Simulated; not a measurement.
**1T-PbSTe monolayer in a perpendicular field**

The cell holds 3 atoms: 1 Te, 1 Pb and 1 S. Its edges and angles: a = 3.771 Å, b = 3.771 Å, c = 22.048 Å, α = 90.0°, β = 90.0°, γ = 120.0°. Vacuum lies along c.

- method: plane-wave DFT, PBE-D3(BJ), built-in PAW (and 1 further level or step)
- program: unnamed code
- settings of one run: cutoff 420 eV, 18×18×1 k-mesh, smearing width 0.02585 eV, 1 layers, stack 1T-PbSTe monolayer
- cost: 4 runs, 80 s in all on 2 threads of Intel Xeon 6975P-C (Granite Rapids), shared host (the runs of this entry)
- notes: The program’s warnings: xc potential rough in thin density. There is no gap over 0.03 eV, with or without the field. Spin-orbit coupling is left out, which matters for the bands of elements this heavy.
- gap without field: none
- work function, upper face: 5.95 eV
- step between the vacuum levels: 0.766 eV
- equivalent conductor thickness, atoms held: 6.35 Å

The induced dipole equals that of a perfect conductor 6.35 Å thick, while the outer atoms lie 4.05 Å apart. The two faces differ: the vacuum level above lies 0.77 eV higher than the one below.

[Hosts, paths, dates, database ids (printed as entryN), source tags and the programs' standing remarks are cut or masked in the printed files.]

[Maps of the electrostatic potential energy from the program leave out the sawtooth potential of an applied field or a dipole correction, so their vacuum need not be flat; planar profiles and work functions include it.]
